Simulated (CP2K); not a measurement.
# Near-edge X-ray absorption of 2-carboxyfuran by TDDFT, part 3 of 3

Where do the core excitations of 2-carboxyfuran lie (C K edge), and which settings decide that?

CP2K 2026.2; core excitations of 2-carboxyfuran by linear-response TDDFT with core-valence separation.

So far. Step 2 (Geometry): The optimisation converged. Bond lengths (Å): O1–C2 1.220, C2–O3 1.373, C2–C4 1.459, C4–C5 1.376, C4–O8 1.378, C5–C6 1.423, C6–C7 1.372, C7–O8 1.365, O–H 0.979, C–H 1.083. Step 4 (GW2X correction, C K edge): Against PBEh(45%) in aug-cc-pVDZ, the leading lines move by +6.54 eV (C2, to 290.02), +5.53 eV (C4, to 288.09), +5.87 eV (C5, to 287.11), +5.98 eV (C6, to 288.06) and +5.79 eV (C7, to 288.17).

## 6. Another basis, C K edge

Level of this step: core excitations by linear-response TDDFT with core-valence separation, all-electron GAPW, PBEh(45%) (CP2K).

Changed: basis from aug-cc-pVDZ to 6-31G*.

run.inp reads:

```
&GLOBAL
  PROJECT mol
  RUN_TYPE ENERGY
  PRINT_LEVEL LOW
  PREFERRED_DIAG_LIBRARY SCALAPACK
&END GLOBAL
&FORCE_EVAL
  &DFT
    BASIS_SET_FILE_NAME EMSL_BASIS_SETS
    POTENTIAL_FILE_NAME POTENTIAL
    AUTO_BASIS RI_XAS MEDIUM
    CHARGE 0
    &MGRID
      CUTOFF 300
      REL_CUTOFF 50
      NGRIDS 5
    &END MGRID
    &QS
      METHOD GAPW
    &END QS
    &POISSON
      PERIODIC NONE
      PSOLVER WAVELET
    &END POISSON
    &SCF
      SCF_GUESS ATOMIC
      EPS_SCF 1.0E-07
      MAX_SCF 60
    &END SCF
    &XC
      &XC_FUNCTIONAL
        &HYB_GGA_XC_PBEH
          _BETA 0.45
        &END HYB_GGA_XC_PBEH
      &END XC_FUNCTIONAL
      &HF
        FRACTION 0.45
        &MEMORY
          MAX_MEMORY 4800
        &END MEMORY
      &END HF
    &END XC
    &XAS_TDP
      &DONOR_STATES
        DEFINE_EXCITED BY_INDEX
        ATOM_LIST 2 4 5 6 7
        STATE_TYPES 1s 1s 1s 1s 1s
        N_SEARCH 8
        LOCALIZE
      &END DONOR_STATES
      TAMM_DANCOFF T
      N_EXCITED 30
      GRID C 150 200
      &KERNEL
        RI_REGION 3
        &XC_FUNCTIONAL
          &HYB_GGA_XC_PBEH
            _BETA 0.45
          &END HYB_GGA_XC_PBEH
        &END XC_FUNCTIONAL
        &EXACT_EXCHANGE
          FRACTION 0.45
        &END EXACT_EXCHANGE
      &END KERNEL
    &END XAS_TDP
    &LOCALIZE
    &END LOCALIZE
  &END DFT
  &SUBSYS
    &CELL
      ABC 15 15 15
      PERIODIC NONE
    &END CELL
    &TOPOLOGY
      &CENTER_COORDINATES
      &END CENTER_COORDINATES
    &END TOPOLOGY
    &COORD
      O     2.250604   -0.720941    1.379978
      C     1.714581   -0.236161    0.396987
      O     2.427639    0.254635   -0.668884
      C     0.279727   -0.092960    0.174187
      C    -0.460886    0.416671   -0.867367
      C    -1.827888    0.283408   -0.495225
      C    -1.828004   -0.298140    0.747180
      O    -0.554596   -0.536833    1.176633
      H     3.365734    0.119733   -0.422887
      H    -0.054802    0.829961   -1.783457
      H    -2.699343    0.578378   -1.068593
      H    -2.612766   -0.597750    1.431447
    &END COORD
    &KIND O
      BASIS_SET 6-31G*
      POTENTIAL ALL
    &END KIND
    &KIND C
      BASIS_SET 6-31G*
      POTENTIAL ALL
    &END KIND
    &KIND H
      BASIS_SET 6-31G*
      POTENTIAL ALL
    &END KIND
  &END SUBSYS
&END FORCE_EVAL
```

Launch:

```
$ OMP_NUM_THREADS=2 cp2k.psmp -i run.inp -o run.out
```

Numbers of over 12 decimals in the logs are rounded to 6 here.

The program printed:

```text
 [... SCF ...]
 Total energy:                                              -418.141405
 [...]
  # Start of calculations for donor state of type 1s for atom   5 of kind C
    The following localized MO(s) have been associated with the donor state(s)
    based on the overlap with the components of a minimal STO basis:
                                             Spin   MO index     overlap(sum)
                                                1          7          0.99728
[...]
Mulliken population analysis retricted to the associated MO(s) yields:
                                                  Spin  MO index     charge
                                                     1         6      0.999
    Calculations done:
    First singlet XAS excitation energy (eV):                282.581810
  !===========================================================================!
  !     End of TDDFPT driven X-rays absorption spectroscopy calculations      !
  !===========================================================================!
 ENERGY| Total FORCE_EVAL ( QS ) energy [hartree]           -418.141405
```

Elapsed: 64 s, on 2 threads of Arm Neoverse V2, shared host; peak memory 1.8 GiB.

Against PBEh(45%) in aug-cc-pVDZ, the leading lines move by +0.11 eV (C2, to 283.59), +0.02 eV (C4, to 282.58), +0.02 eV (C5, to 281.26), +0.07 eV (C6, to 282.15) and +0.02 eV (C7, to 282.40). The next line of C2 over the strength cut lies 5.02 eV higher, against 4.75.

```tsv
atom	energy (eV)	states	strength, one atom
C2 (bonded to C and 2 O)	283.59	1	0.0655
	288.61	1	0.0160
	289.54	1	0.0174
	290.50	1	0.0033
C4 (bonded to 2 C and O)	282.58	1	0.0317
	286.29	1	0.0190
	286.78	1	0.0456
	287.22	1	0.0128
C5 (bonded to 2 C and H)	281.26	1	0.0467
	284.81	1	0.0068
	286.17	1	0.0258
	287.29	1	0.0050
C6 (bonded to 2 C and H)	282.15	1	0.0390
	283.17	1	0.0150
	285.81	1	0.0270
	287.64	1	0.0107
C7 (bonded to C, O and H)	282.40	1	0.0529
	286.08	1	0.0051
	287.06	1	0.0491
	287.62	1	0.0211
```

## 7. Full TDDFT, C K edge

Changed: the Tamm–Dancoff approximation dropped. The orbitals of the earlier run with this functional and basis are copied in, so most of the SCF is skipped.

run.inp reads:

```
&GLOBAL
  PROJECT mol
  RUN_TYPE ENERGY
  PRINT_LEVEL LOW
  PREFERRED_DIAG_LIBRARY SCALAPACK
&END GLOBAL
&FORCE_EVAL
  &DFT
    BASIS_SET_FILE_NAME EMSL_BASIS_SETS
    POTENTIAL_FILE_NAME POTENTIAL
    AUTO_BASIS RI_XAS MEDIUM
    CHARGE 0
    &MGRID
      CUTOFF 300
      REL_CUTOFF 50
      NGRIDS 5
    &END MGRID
    &QS
      METHOD GAPW
    &END QS
    &POISSON
      PERIODIC NONE
      PSOLVER WAVELET
    &END POISSON
    &SCF
      SCF_GUESS RESTART
      EPS_SCF 1.0E-07
      MAX_SCF 60
    &END SCF
    &XC
      &XC_FUNCTIONAL
        &HYB_GGA_XC_PBEH
          _BETA 0.45
        &END HYB_GGA_XC_PBEH
      &END XC_FUNCTIONAL
      &HF
        FRACTION 0.45
        &MEMORY
          MAX_MEMORY 4800
        &END MEMORY
      &END HF
    &END XC
    &XAS_TDP
      &DONOR_STATES
        DEFINE_EXCITED BY_INDEX
        ATOM_LIST 2 4 5 6 7
        STATE_TYPES 1s 1s 1s 1s 1s
        N_SEARCH 8
        LOCALIZE
      &END DONOR_STATES
      TAMM_DANCOFF F
      N_EXCITED 30
      GRID C 150 200
      &KERNEL
        RI_REGION 3
        &XC_FUNCTIONAL
          &HYB_GGA_XC_PBEH
            _BETA 0.45
          &END HYB_GGA_XC_PBEH
        &END XC_FUNCTIONAL
        &EXACT_EXCHANGE
          FRACTION 0.45
        &END EXACT_EXCHANGE
      &END KERNEL
    &END XAS_TDP
    &LOCALIZE
    &END LOCALIZE
  &END DFT
  &SUBSYS
    &CELL
      ABC 15 15 15
      PERIODIC NONE
    &END CELL
    &TOPOLOGY
      &CENTER_COORDINATES
      &END CENTER_COORDINATES
    &END TOPOLOGY
    &COORD
      O     2.250604   -0.720941    1.379978
      C     1.714581   -0.236161    0.396987
      O     2.427639    0.254635   -0.668884
      C     0.279727   -0.092960    0.174187
      C    -0.460886    0.416671   -0.867367
      C    -1.827888    0.283408   -0.495225
      C    -1.828004   -0.298140    0.747180
      O    -0.554596   -0.536833    1.176633
      H     3.365734    0.119733   -0.422887
      H    -0.054802    0.829961   -1.783457
      H    -2.699343    0.578378   -1.068593
      H    -2.612766   -0.597750    1.431447
    &END COORD
    &KIND O
      BASIS_SET aug-cc-pVDZ
      POTENTIAL ALL
    &END KIND
    &KIND C
      BASIS_SET aug-cc-pVDZ
      POTENTIAL ALL
    &END KIND
    &KIND H
      BASIS_SET aug-cc-pVDZ
      POTENTIAL ALL
    &END KIND
  &END SUBSYS
&END FORCE_EVAL
```

The program printed:

```text
 [... SCF ...]
 Total energy:                                              -418.212875
 [...]
  # Start of calculations for donor state of type 1s for atom   5 of kind C
    The following localized MO(s) have been associated with the donor state(s)
    based on the overlap with the components of a minimal STO basis:
                                             Spin   MO index     overlap(sum)
                                                1          7          0.97856
[...]
Mulliken population analysis retricted to the associated MO(s) yields:
                                                  Spin  MO index     charge
                                                     1         6      0.985
    Calculations done:
    First singlet XAS excitation energy (eV):                282.557865
  !===========================================================================!
  !     End of TDDFPT driven X-rays absorption spectroscopy calculations      !
  !===========================================================================!
 ENERGY| Total FORCE_EVAL ( QS ) energy [hartree]           -418.212875
```

Wall time 50 s (2 threads); peak memory 2.9 GiB; 91 s of CPU time.

Against PBEh(45%) in aug-cc-pVDZ, the leading lines move by 0.00 eV (C2, to 283.48), 0.00 eV (C4, to 282.56), -0.01 eV (C5, to 281.23), 0.00 eV (C6, to 282.08) and 0.00 eV (C7, to 282.38).

## 8. The C K edge level by level

```tsv
level	exact exchange (%)	C2 (eV)	C4 (eV)	C5 (eV)	C6 (eV)	C7 (eV)
PBE0	25	278.15	276.64	275.48	276.96*	276.77
PBEh(45%)	45	283.48	282.56	281.24	282.08	282.38
PBEh(45%) + GW2X	45	290.02	288.09	287.11	288.06	288.17
```

Leading lines; a star marks one with a weaker line over the strength cut below it.

## 9. What came out

```
C 1s ionisation energy, PBEh(45%) + GW2X  : C2 296.66, C4 293.58, C5 292.72, C6 292.57 and C7 293.94 eV
C K edge, leading lines, PBEh(45%) + GW2X : C2 290.02 eV, C4 288.09 eV, C5 287.11 eV, C6 288.06 eV and C7 288.17 eV
```

**Reading.** At the C K edge the leading line of C2 moves from 278.1 eV (PBE0) to 283.5 eV (PBEh(45%)); with GW2X it lies at 290.0 eV (PBEh(45%)). At PBEh(45%) + GW2X the leading lines run from C5 (bonded to 2 C and H) to C2 (bonded to C and 2 O) over 2.91 eV. Lines are vertical, at one geometry, with no vibrational structure. GW2X ionisation energies and lines can be off by 1 to 2 eV either way, and a good line position may hide errors that cancel. These values hold no scalar relativity, about 0.1 eV for C 1s. Rydberg lines, and the discretised continuum above threshold, depend on the basis and the box.

[Banner, clock and machine lines of the logs are left out without a mark of their own.]

[Logs are printed without paths, hosts, clocks, repeated set-up lines and the standing remarks that a program may print on its own settings, such as how far it seeks lower states.]

[Hosts, paths, dates, database ids (printed as entryN), source tags and the programs' standing remarks are cut or masked in the printed files.]
